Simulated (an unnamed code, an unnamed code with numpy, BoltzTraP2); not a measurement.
# Carriers in KNaF2 (invented, alpha-NaFeO2 type), part 3 of 3

How do electrons and holes move in KNaF2 (invented, alpha-NaFeO2 type)? Find the band edges, their curvature and the transport coefficients against doping.

unnamed code; DFT PBEsol, scalar-relativistic, plane waves, PAW.

So far, gap on the ground-state mesh (eV): step 2 (a first look on a coarse mesh) 5.80; step 4 (relaxation) 6.08; step 5 (tight relaxation) 6.08; step 6 (bands over the whole zone) 6.08; step 9 (effective masses) 6.08.

### Step 10. Transport from the interpolated bands

Boltzmann transport with one relaxation time: doping only moves the chemical potential, and τ drops out of the Seebeck and Hall coefficients.

This step: DFT PBEsol, scalar-relativistic, plane waves, PAW (unnamed code with numpy post-processing).

Numbers from this step:

| Quantity | Value |
| --- | --- |
| hole density-of-states mass at 300 K | 7.72 m_e, all valleys |
| electron density-of-states mass at 300 K | 0.548 m_e, all valleys; rough where light |
| gap used | 6.084 eV |

Rigid bands, constant relaxation time; rows that the mesh does not resolve are left out; y agrees with x. Transport, by row, the first 40 of 48 rows:

```csv
T (K),"doping (cm^-3, + holes)",mu - E_VBM (eV),S x (uV/K),S z (uV/K),sigma/tau x (1/(Ω m s)),sigma/tau z (1/(Ω m s)),kappa_e/tau x (W/(m K s)),kappa_e/tau z (W/(m K s)),S² sigma/tau x (W/(m K² s)),S² sigma/tau z (W/(m K² s)),"R_H, B along z (cm³/C)",Lorenz number (1e-8 V²/K²),conductivity mass (m_e),minority/majority carriers,mean S with tau ~ 1/DOS (uV/K)
300,-1.00e21,6.702,-17.3,-17.1,4.51e19,4.25e19,3.29e14,3.09e14,1.35e10,1.25e10,-0.00624,2.43,0.637,1.40e-113,-9.1
300,-3.00e20,6.372,-37.3,-37.1,1.46e19,1.39e19,1.04e14,9.93e13,2.04e10,1.92e10,-0.0208,2.38,0.587,1.60e-107,-22.8
300,-1.00e20,6.222,-73.9,-73.9,5.06e18,4.82e18,3.41e13,3.24e13,2.76e10,2.63e10,-0.0624,2.24,0.566,1.60e-104,-49.6
300,-3.00e19,6.138,-141.9,-141.6,1.55e18,1.48e18,9.47e12,9.03e12,3.12e10,2.96e10,-0.208,2.04,0.555,1.40e-102,-106.8
300,-1.00e19,6.093,-223.3,-222.9,5.19e17,4.96e17,2.99e12,2.85e12,2.59e10,2.46e10,-0.624,1.92,0.551,2.40e-101,-182.1
300,-3.00e18,6.056,-322,-321.6,1.56e17,1.49e17,8.76e11,8.34e11,1.62e10,1.54e10,-2.08,1.87,0.55,3.30e-100,-277.8
300,-1.00e18,6.025,-415.1,-414.8,5.20e16,4.97e16,2.90e11,2.76e11,8.97e9,8.55e9,-6.24,1.85,0.55,3.20e-99,-370
300,-1.00e17,5.965,-612.9,-612.6,5.21e15,4.97e15,2.88e10,2.75e10,1.96e9,1.87e9,-62.4,1.85,0.549,3.30e-97,-567.3
300,1.00e17,0.2221,1030,1027,3.80e14,5.26e14,2.78e9,4.59e9,4.03e8,5.55e8,72.2,2.63,6.58,3.30e-97,862.3
300,1.00e18,0.1625,831.5,829,3.80e15,5.26e15,2.78e10,4.59e10,2.63e9,3.61e9,7.22,2.63,6.58,3.30e-99,663.9
300,3.00e18,0.1341,736.9,734.4,1.14e16,1.58e16,8.33e10,1.38e11,6.19e9,8.50e9,2.41,2.63,6.58,3.70e-100,569.4
300,1.00e19,0.1029,633.4,631.1,3.80e16,5.25e16,2.77e11,4.57e11,1.52e10,2.09e10,0.723,2.63,6.58,3.30e-101,466
300,3.00e19,0.0744,539.4,537.7,1.14e17,1.57e17,8.29e11,1.36e12,3.31e10,4.54e10,0.241,2.62,6.6,3.70e-102,372.3
300,1.00e20,0.0427,437.9,438,3.77e17,5.17e17,2.73e12,4.44e12,7.23e10,9.92e10,0.0727,2.59,6.65,3.20e-103,271.9
300,3.00e20,0.0129,349.1,353.4,1.11e18,1.51e18,7.91e12,1.25e13,1.36e11,1.88e11,0.0246,2.53,6.79,3.40e-104,186.1
300,1.00e21,-0.0222,260.7,273.2,3.56e18,4.76e18,2.40e13,3.54e13,2.42e11,3.55e11,0.00765,2.34,7.11,2.60e-105,108
600,-1.00e21,6.699,-34.5,-34.2,4.50e19,4.23e19,6.43e14,6.05e14,5.37e10,4.97e10,-0.00624,2.38,0.639,1.90e-56,-18.4
600,-3.00e20,6.365,-72.8,-72.4,1.45e19,1.38e19,1.96e14,1.86e14,7.70e10,7.24e10,-0.0208,2.24,0.591,4.00e-53,-46.7
600,-1.00e20,6.207,-132.4,-132.2,5.00e18,4.76e18,6.19e13,5.88e13,8.77e10,8.33e10,-0.0625,2.06,0.572,2.50e-51,-96.7
600,-3.00e19,6.104,-219.7,-219.5,1.52e18,1.45e18,1.76e13,1.67e13,7.35e10,6.99e10,-0.208,1.93,0.564,6.20e-50,-177.4
600,-1.00e19,6.035,-309.1,-308.9,5.10e17,4.86e17,5.74e12,5.46e12,4.87e10,4.63e10,-0.624,1.87,0.561,7.00e-49,-264.1
600,-3.00e18,5.969,-410.9,-410.7,1.53e17,1.46e17,1.71e12,1.62e12,2.59e10,2.46e10,-2.08,1.85,0.561,8.50e-48,-364.9
600,-1.00e18,5.911,-505.1,-504.8,5.11e16,4.87e16,5.67e11,5.40e11,1.30e10,1.24e10,-6.24,1.85,0.56,7.80e-47,-458.7
600,-1.00e17,5.791,-703.2,-703,5.11e15,4.87e15,5.66e10,5.39e10,2.53e9,2.41e9,-62.4,1.85,0.56,7.90e-45,-656.7
600,1.00e17,0.5407,1149,1154,2.66e14,3.84e14,2.14e9,2.94e9,3.51e8,5.12e8,75.6,1.32,9.23,7.90e-45,1033
600,1.00e18,0.4216,950.6,955.8,2.66e15,3.84e15,2.14e10,2.94e10,2.40e9,3.51e9,7.56,1.32,9.23,7.90e-47,834.7
600,3.00e18,0.3648,855.9,861.2,7.98e15,1.15e16,6.43e10,8.83e10,5.84e9,8.54e9,2.52,1.32,9.23,8.80e-48,740.1
600,1.00e19,0.3025,752.2,757.5,2.66e16,3.84e16,2.14e11,2.94e11,1.50e10,2.20e10,0.756,1.32,9.23,7.90e-49,636.4
600,3.00e19,0.2457,657.5,662.8,7.97e16,1.15e17,6.42e11,8.82e11,3.45e10,5.06e10,0.252,1.31,9.24,8.80e-50,541.9
600,1.00e20,0.1833,554,559.3,2.65e17,3.83e17,2.13e12,2.93e12,8.14e10,1.20e11,0.0756,1.31,9.25,7.90e-51,439
600,3.00e20,0.126,459.8,465.1,7.93e17,1.15e18,6.36e12,8.71e12,1.68e11,2.48e11,0.0252,1.31,9.28,8.70e-52,346.4
600,1.00e21,0.0622,357.8,363,2.61e18,3.78e18,2.08e13,2.82e13,3.34e11,4.98e11,0.00753,1.29,9.39,7.60e-53,249.9
900,-1.00e21,6.692,-51.5,-51,4.47e19,4.21e19,9.33e14,8.77e14,1.18e11,1.09e11,-0.00625,2.32,0.643,2.80e-37,-28.2
900,-3.00e20,6.352,-104.1,-103.5,1.44e19,1.37e19,2.77e14,2.61e14,1.56e11,1.47e11,-0.0208,2.13,0.597,7.60e-35,-70.4
900,-1.00e20,6.18,-175.6,-175.3,4.94e18,4.69e18,8.78e13,8.31e13,1.52e11,1.44e11,-0.0625,1.97,0.58,2.10e-33,-134.4
900,-3.00e19,6.053,-269.6,-269.3,1.50e18,1.42e18,2.55e13,2.41e13,1.09e11,1.03e11,-0.208,1.89,0.574,3.60e-32,-224.2
900,-1.00e19,5.958,-361.3,-361,5.01e17,4.77e17,8.39e12,7.96e12,6.54e10,6.22e10,-0.625,1.86,0.572,3.60e-31,-314.4
900,-3.00e18,5.862,-464,-463.7,1.50e17,1.43e17,2.51e12,2.38e12,3.24e10,3.08e10,-2.08,1.85,0.571,4.20e-30,-416.5
900,-1.00e18,5.775,-558.4,-558.1,5.02e16,4.78e16,8.34e11,7.91e11,1.57e10,1.49e10,-6.25,1.84,0.571,3.90e-29,-510.7
900,-1.00e17,5.596,-756.7,-756.4,5.02e15,4.78e15,8.34e10,7.91e10,2.87e9,2.73e9,-62.5,1.84,0.57,3.90e-27,-708.9
```

Mean of the diagonal. The Seebeck coefficient by p-type doping:

| p-type doping (cm^-3) | 300 K (μV/K) | 600 K (μV/K) | 900 K (μV/K) |
| --- | --- | --- | --- |
| 1.0e17 | 1029 | 1151 | 1188 |
| 1.0e18 | 831 | 952 | 990 |
| 3.0e18 | 736 | 858 | 895 |
| 1.0e19 | 633 | 754 | 792 |
| 3.0e19 | 539 | 659 | 697 |
| 1.0e20 | 438 | 556 | 593 |
| 3.0e20 | 350 | 462 | 499 |
| 1.0e21 | 265 | 360 | 395 |

The density of states has structure finer than the step of the table below, so its rows give means over 0.5 eV, whole bins alone (the curve runs from -1.5 to 7.58 eV). Peaks (eV: height): -1.02: 13.5, -0.18: 25.4.

Density of states against energy, zero at the valence-band maximum; means over each step:

```csv
energy (eV),density of states (states/eV/cell)
-1.0,5.70
-0.5,11.5
0.0,6.74
0.5,0
1.0,0
1.5,0
2.0,0
2.5,0
3.0,0
3.5,0
4.0,0
4.5,0
5.0,0
5.5,0
6.0,0.0156
6.5,0.123
7.0,0.216
```

Settings: bands on 18×18×18 points, 3244 star functions (5 a point), sums on 120×120×120; no shift of the gap.

The thermal density-of-states mass of electrons, 0.55 mₑ, agrees with 0.54 mₑ from the curvature and the valley count.

### Step 11. The same bands in BoltzTraP2

A public code on the same bands checks the own sums.

This step: DFT PBEsol, scalar-relativistic, plane waves, PAW; rigid bands, constant relaxation time (BoltzTraP2 26.3.1).

Command:

```
> btp2 -vv -n 2 interpolate -m 8 -e -0.18 -E 0.18 boltztrap.boltztrap
> btp2 -vv -n 2 integrate interpolation.bt2 300:1000:300
```

Numbers of over 12 decimals in the logs are rounded to 6 here.

What it wrote:

```text
[... loader messages cut ...]
INFO    │ successfully loaded a VASP calculation
INFO    │ Fermi energy: 0.164487
INFO    │ Number of independent second-order linear response tensors: 2
INFO    │ Nvalence (before BANDANA) = 32.0
INFO    │ BANDANA output
INFO    │ 10 0.00654427 0.021907 True
INFO    │ 11 0.016943 0.041379 True
INFO    │ 12 0.025702 0.044841 True
INFO    │ 13 0.032063 0.050803 True
INFO    │ 14 0.038098 0.050803 True
INFO    │ 15 0.042528 0.052687 True
INFO    │ 16 0.276286 0.413829 True
INFO    │ 17 0.341228 0.446547 True
INFO    │ Nvalence (after BANDANA chops off low and high lying bands) = 12.0
INFO    │ there are 580 irreducible k points in the input
INFO    │ 4640 irreducible k points have been requested
INFO    │ 12 unique rotations
INFO    │ 55680 total k points in the sphere
INFO    │ 4853 irreducible k points have been generated
INFO    │ the interpolation took 1.64 s
INFO    │ about to save the results to <dir>
INFO    │ saving the results took 0.181 s
INFO    │ successfully loaded a BT2 calculation
INFO    │ Fermi energy: 0.164487
INFO    │ sucessfully loaded interpolation.bt2
INFO    │ rebuilding the bands took 1.27 s
INFO    │ computing the DOS took 0.928 s
INFO    │ smoothing the DOS took 0.000604 s
INFO    │ Temperatures: [300. 600. 900.]
INFO    │ Fermi level from DFT: 0.164487
INFO    │ Refined Fermi level: 0.164501
INFO    │ Intrinsic chemical potential for each T: [0.16450097 0.16450097 0.16450097]
INFO    │ Chemical potentials: [0.03292677 0.03340176 0.03387676 0.03435176 0.03482675 0.03530175
INFO    │  ...
INFO    │ computing the FD moments took 0.237 s
INFO    │ trace output file: interpolation.trace
INFO    │ conductivity/seebeck output file: interpolation.condtens
INFO    │ Hall coefficient output file: interpolation.halltens
INFO    │ JSON output file: interpolation.btj
```

Elapsed: 7.7 s, on 2 threads of Arm Neoverse V2, shared host; peak memory 0.83 GiB; 9.5 s of CPU time.

Resolved: 1.6 or more steps of the interpolation mesh to the thermal or Fermi wavevector, and some 400 points in the thermal shell; interpolated between the rows of .condtens and .halltens to the stated doping; y agrees with x. Transport, by row:

```csv
T (K),"doping (cm^-3, + holes)",mu - E_VBM (eV),S x (uV/K),S z (uV/K),sigma/tau x (1/(Ω m s)),sigma/tau z (1/(Ω m s)),kappa_e/tau x (W/(m K s)),kappa_e/tau z (W/(m K s)),"R_H xyz, B along z (cm³/C)",resolved by the mesh
300,-1.00e21,6.702,-16.8,-15.1,4.46e19,4.24e19,3.35e14,3.09e14,-0.00632,yes
300,-3.00e20,6.372,-37.1,-38.7,1.47e19,1.38e19,1.04e14,9.97e13,-0.0207,yes
300,-1.00e20,6.223,-75.6,-74.3,5.08e18,4.86e18,3.43e13,3.26e13,-0.0622,yes
300,-3.00e19,6.139,-142.5,-142.5,1.57e18,1.49e18,9.39e12,9.09e12,-0.205,yes
300,-1.00e19,6.094,-226.5,-224.8,5.18e17,4.97e17,2.96e12,2.85e12,-0.626,yes
300,-1.00e18,6.026,-417.9,-417.6,5.10e16,4.88e16,2.91e11,2.75e11,-6.37,yes
300,1.00e18,0.1628,830.2,829,3.80e15,5.24e15,2.78e10,4.53e10,7.22,yes
300,1.00e19,0.1032,632.3,631.4,3.80e16,5.23e16,2.79e11,4.54e11,0.722,yes
300,3.00e19,0.0746,538.4,538,1.14e17,1.56e17,8.36e11,1.35e12,0.241,yes
300,1.00e20,0.0429,437.1,438.3,3.77e17,5.15e17,2.75e12,4.41e12,0.0727,yes
300,3.00e20,0.0131,348.6,353.9,1.11e18,1.50e18,7.95e12,1.24e13,0.0246,yes
300,1.00e21,-0.0221,260.5,273.2,3.56e18,4.76e18,2.40e13,3.52e13,0.00764,yes
600,-1.00e21,6.699,-34.7,-33.6,4.49e19,4.23e19,6.43e14,6.05e14,-0.00625,yes
600,-3.00e20,6.364,-72.2,-72.4,1.46e19,1.38e19,1.96e14,1.86e14,-0.0208,yes
600,-1.00e20,6.207,-132.7,-132.1,5.03e18,4.79e18,6.18e13,5.87e13,-0.0621,yes
600,-3.00e19,6.105,-220.3,-219.9,1.53e18,1.46e18,1.76e13,1.67e13,-0.207,yes
600,-1.00e19,6.036,-310.1,-309.6,5.12e17,4.88e17,5.72e12,5.45e12,-0.622,yes
600,-1.00e18,5.911,-506.2,-505.7,5.12e16,4.89e16,5.64e11,5.37e11,-6.23,yes
600,1.00e18,0.4217,950,955.5,2.66e15,3.83e15,2.11e10,2.91e10,7.57,yes
600,1.00e19,0.3027,751.9,757.2,2.66e16,3.83e16,2.14e11,2.93e11,0.756,yes
600,3.00e19,0.2458,657.3,662.6,7.97e16,1.15e17,6.43e11,8.80e11,0.252,yes
600,1.00e20,0.1834,553.7,559.1,2.65e17,3.83e17,2.14e12,2.93e12,0.0756,yes
600,3.00e20,0.1261,459.6,464.9,7.93e17,1.14e18,6.37e12,8.70e12,0.0252,yes
600,1.00e21,0.0623,357.6,362.8,2.61e18,3.78e18,2.08e13,2.82e13,0.00753,yes
900,-1.00e21,6.692,-51.6,-50.8,4.47e19,4.20e19,9.33e14,8.78e14,-0.00625,yes
900,-3.00e20,6.352,-103.7,-103.4,1.44e19,1.37e19,2.77e14,2.61e14,-0.0208,yes
900,-1.00e20,6.18,-175.6,-175.1,4.96e18,4.71e18,8.76e13,8.31e13,-0.0622,yes
900,-3.00e19,6.054,-269.9,-269.4,1.50e18,1.43e18,2.54e13,2.41e13,-0.207,yes
900,-1.00e19,5.959,-361.7,-361.2,5.03e17,4.79e17,8.36e12,7.94e12,-0.622,yes
900,-1.00e18,5.776,-558.8,-558.3,5.04e16,4.80e16,8.30e11,7.88e11,-6.22,yes
900,1.00e18,0.7016,990.1,988.5,2.14e15,3.12e15,2.04e10,2.47e10,6.97,yes
900,1.00e19,0.523,791.9,790.3,2.14e16,3.12e16,2.07e11,2.51e11,0.697,yes
900,3.00e19,0.4377,697.3,695.6,6.41e16,9.34e16,6.22e11,7.53e11,0.232,yes
900,1.00e20,0.3442,593.6,591.9,2.14e17,3.11e17,2.07e12,2.51e12,0.0696,yes
900,3.00e20,0.2587,499,497.3,6.40e17,9.32e17,6.21e12,7.51e12,0.0232,yes
900,1.00e21,0.164,395.6,393.7,2.12e18,3.09e18,2.06e13,2.49e13,0.0069,yes
```

Where its mesh resolves the carriers it lies within 3 µV/K of the own sums, in the mean over directions.

### Step 12. Transport again, with the gap or the interpolation changed

Another number of star functions tests whether the interpolation has settled.

This step: DFT PBEsol, scalar-relativistic, plane waves, PAW (unnamed code with numpy post-processing).

Numbers from this step:

```
hole density-of-states mass at 300 K : 7.71 m_e, all valleys
```

Mean of the diagonal. Seebeck coefficient against n-type doping:

| n-type doping (cm^-3) | 300 K (μV/K) | 600 K (μV/K) | 900 K (μV/K) |
| --- | --- | --- | --- |
| 1.0e17 | -612 | -703 | -756 |
| 1.0e18 | -414 | -505 | -558 |
| 3.0e18 | -321 | -411 | -464 |
| 1.0e19 | -223 | -309 | -361 |
| 3.0e19 | -142 | -220 | -270 |
| 1.0e20 | -74.3 | -132 | -176 |
| 3.0e20 | -36.9 | -72.4 | -104 |
| 1.0e21 | -16.8 | -34.2 | -51.2 |

Mean of the diagonal. The Seebeck coefficient by p-type doping:

| p-type doping (cm^-3) | 300 K (μV/K) | 600 K (μV/K) | 900 K (μV/K) |
| --- | --- | --- | --- |
| 1.0e17 | 1029 | 1151 | 1189 |
| 1.0e18 | 831 | 953 | 990 |
| 3.0e18 | 736 | 858 | 896 |
| 1.0e19 | 633 | 754 | 792 |
| 3.0e19 | 539 | 660 | 697 |
| 1.0e20 | 438 | 556 | 593 |
| 3.0e20 | 351 | 462 | 499 |
| 1.0e21 | 265 | 360 | 395 |

Settings: bands on 18×18×18 points, 1314 star functions (2 a point), sums on 90×90×90; no shift of the gap.

For p-type 1e18 cm⁻³ at 900 K the Seebeck coefficient goes from 990 to 990 µV/K.

### Step 13. Outcome

* gap: 6.084 eV, direct
* valence-band maximum: Γ
* conduction-band minimum: Γ
* electron masses (mₑ): 0.534, 0.534, 0.559
* hole masses (mₑ): 1.26, 4.84, 4.84
* Seebeck coefficient at 300 K, n-type 1e19 cm⁻³ (x, y, z): -223, -223, -223 µV/K
* Seebeck coefficient at 300 K, p-type 1e19 cm⁻³ (x, y, z): 633, 633, 631 µV/K

KNaF2 (invented, alpha-NaFeO2 type) has a direct gap of 6.08 eV at this level, from Γ to Γ, with conductivity masses of 0.54 mₑ (from the curvature) for electrons and 2.5 mₑ for holes. The conduction valley is nearly isotropic. At 1e20 cm⁻³ and 300 K the power factor over τ is larger for holes, by a factor of 3.0; equal relaxation times are assumed, which favours heavy bands. BoltzTraP2 and the finer own interpolation differ by 0 µV/K in the median over 36 shared points, 3 at most. Between 1e17 and 1e18 cm⁻³ the Seebeck coefficient of holes falls by 198 µV/K, the (k/e) ln 10 = 198 µV/K a decade of a non-degenerate gas. At 300 K and 1e18 cm⁻³ the holes give a Lorenz number of 2.63e-8 V²/K², against 1.86e-8 for one parabolic band: non-parabolic or further bands raise it, and so does an edge that the interpolation resolves poorly, so the value is rough. Holes this heavy tend to trap themselves as small polarons, for which band transport fails. Holes in wide-gap halides tend to trap themselves and hop, and such crystals are hard to dope, so the p-type rows are formal. Semilocal functionals usually give gaps that are too small, and light masses that are too light along with them. The structure was built on a prototype and is not known to exist; its stability against other structures was not tested. Heavy hole masses rest on level differences of a few meV, which the changing plane-wave count disturbs at this cutoff; they can be off by a quarter.

[Launcher and loader lines and one remark on files are left out of these logs.]

[Logs are printed without paths, hosts, clocks, repeated set-up lines and the standing remarks that a program may print on its own settings, such as how far it seeks lower states.]

[Hosts, paths, dates, database ids (printed as entryN), source tags and the programs' standing remarks are cut or masked in the printed files.]
